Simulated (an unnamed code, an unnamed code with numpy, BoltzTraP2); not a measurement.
# KCuCl2 (invented, CuAu-ordered zincblende type): Seebeck coefficient, 300 K against p-type doping, fitted and tested on a withheld row

System: KCuCl2 (invented, CuAu-ordered zincblende type), 1 K, 1 Cu and 2 Cl in the cell, space group P-4m2. Cell as run: a = 4.174, b = 4.174, c = 6.242 Å, angles 90.0, 90.0, 90.0°, 4 atoms. From the study “KCuCl2 (invented, CuAu-ordered zincblende type): band edges, effective masses and transport”.

Method: DFT PBEsol, scalar-relativistic, plane waves, PAW (unnamed code). Settings shared by all rows: cutoff 420 eV. Semilocal functionals usually give gaps that are too small, and light masses that are too light along with them. The structure was built on a prototype and is not known to exist; its stability against other structures was not tested.

Boltzmann transport in rigid bands with a constant relaxation time, without phonon drag. Mean of the diagonal.

Results; the value marked ? is withheld:

| p-type doping (cm⁻³) | Seebeck coefficient, 300 K (μV/K) |
| --- | --- |
| 1.000e17 | 987.5 |
| 1.000e18 | 789.1 |
| 3.000e18 | 694.4 |
| 1.000e19 | ? |
| 3.000e19 | 496.0 |
| 1.000e20 | 392.3 |
| 3.000e20 | 297.7 |
| 1.000e21 | 194.3 |

**Question.** Fit the rows given and predict the Seebeck coefficient, 300 K at p-type doping = 1.000e19 cm⁻³.

**Law.** For a non-degenerate semiconductor the Seebeck coefficient moves by (k/e) ln 10 = 198 μV/K for each decade of carriers, a straight line in log10 n. Only rows with |S| over 200 μV/K (a picked bound, near the onset of degeneracy) and past any maximum of |S| are used. In symbols, S = c0 + c1 log10 n, with Seebeck coefficient, 300 K in μV/K.

**Fit.** Least squares on 6 rows: the means are 18.9052 for log10 n and 609.5 for the value; the sums about the means are Sxx = 8.62863 and Sxy = -1711.87. So c1 = Sxy/Sxx = -198.394 and c0 = 609.5 − c1 × 18.9052 = 4360.18.

| p-type doping (cm⁻³) | log10 n | computed | fit | computed − fit |
| --- | --- | --- | --- | --- |
| 1.000e17 | 17 | 987.5 | 987.48 | 0.02 |
| 1.000e18 | 18 | 789.1 | 789.09 | 0.01 |
| 3.000e18 | 18.477 | 694.4 | 694.45 | -0.05 |
| 3.000e19 | 19.477 | 496.0 | 496.06 | -0.06 |
| 1.000e20 | 20 | 392.3 | 392.30 | 0.00 |
| 3.000e20 | 20.477 | 297.7 | 297.67 | 0.03 |

The slope is -198 μV/K a decade, 100 % of the non-degenerate 198.

**Prediction.** At p-type doping = 1.000e19 cm⁻³, log10 n = 19, so the law predicts 590.69 μV/K. The computed value is 590.7 μV/K, within one unit of its last digit of the prediction. The row lies between fitted rows, so this is an interpolation. The miss is of the size of the rounding of the printed values.

Wall times in the study that this comes from, which may hold more runs than are used here (unnamed code, PBEsol, KCuCl2, 4 atoms, cutoff 420 eV), all on 2 threads of Intel Xeon Platinum 8488C (Sapphire Rapids), shared host:

| run | k-mesh | dense mesh | runs | wall time |
| --- | --- | --- | --- | --- |
| SCF | 4×4×4 | – | 1 | 2.3 s |
| cell relaxation | 4×4×4 | – | 1 | 19 s |
| cell relaxation | 6×6×6 | – | 3 | 18 to 49 s each |
| SCF, dense-mesh levels and bands, from a saved state | 6×6×6 | 14×14×10 | 1 | 25 s |
| SCF and states at listed k-points, from a saved state | 6×6×6 | – | 3 | 7.3 to 18 s each |

[Hosts, paths, dates, database ids (printed as entryN), source tags and the programs' standing remarks are cut or masked in the printed files.]
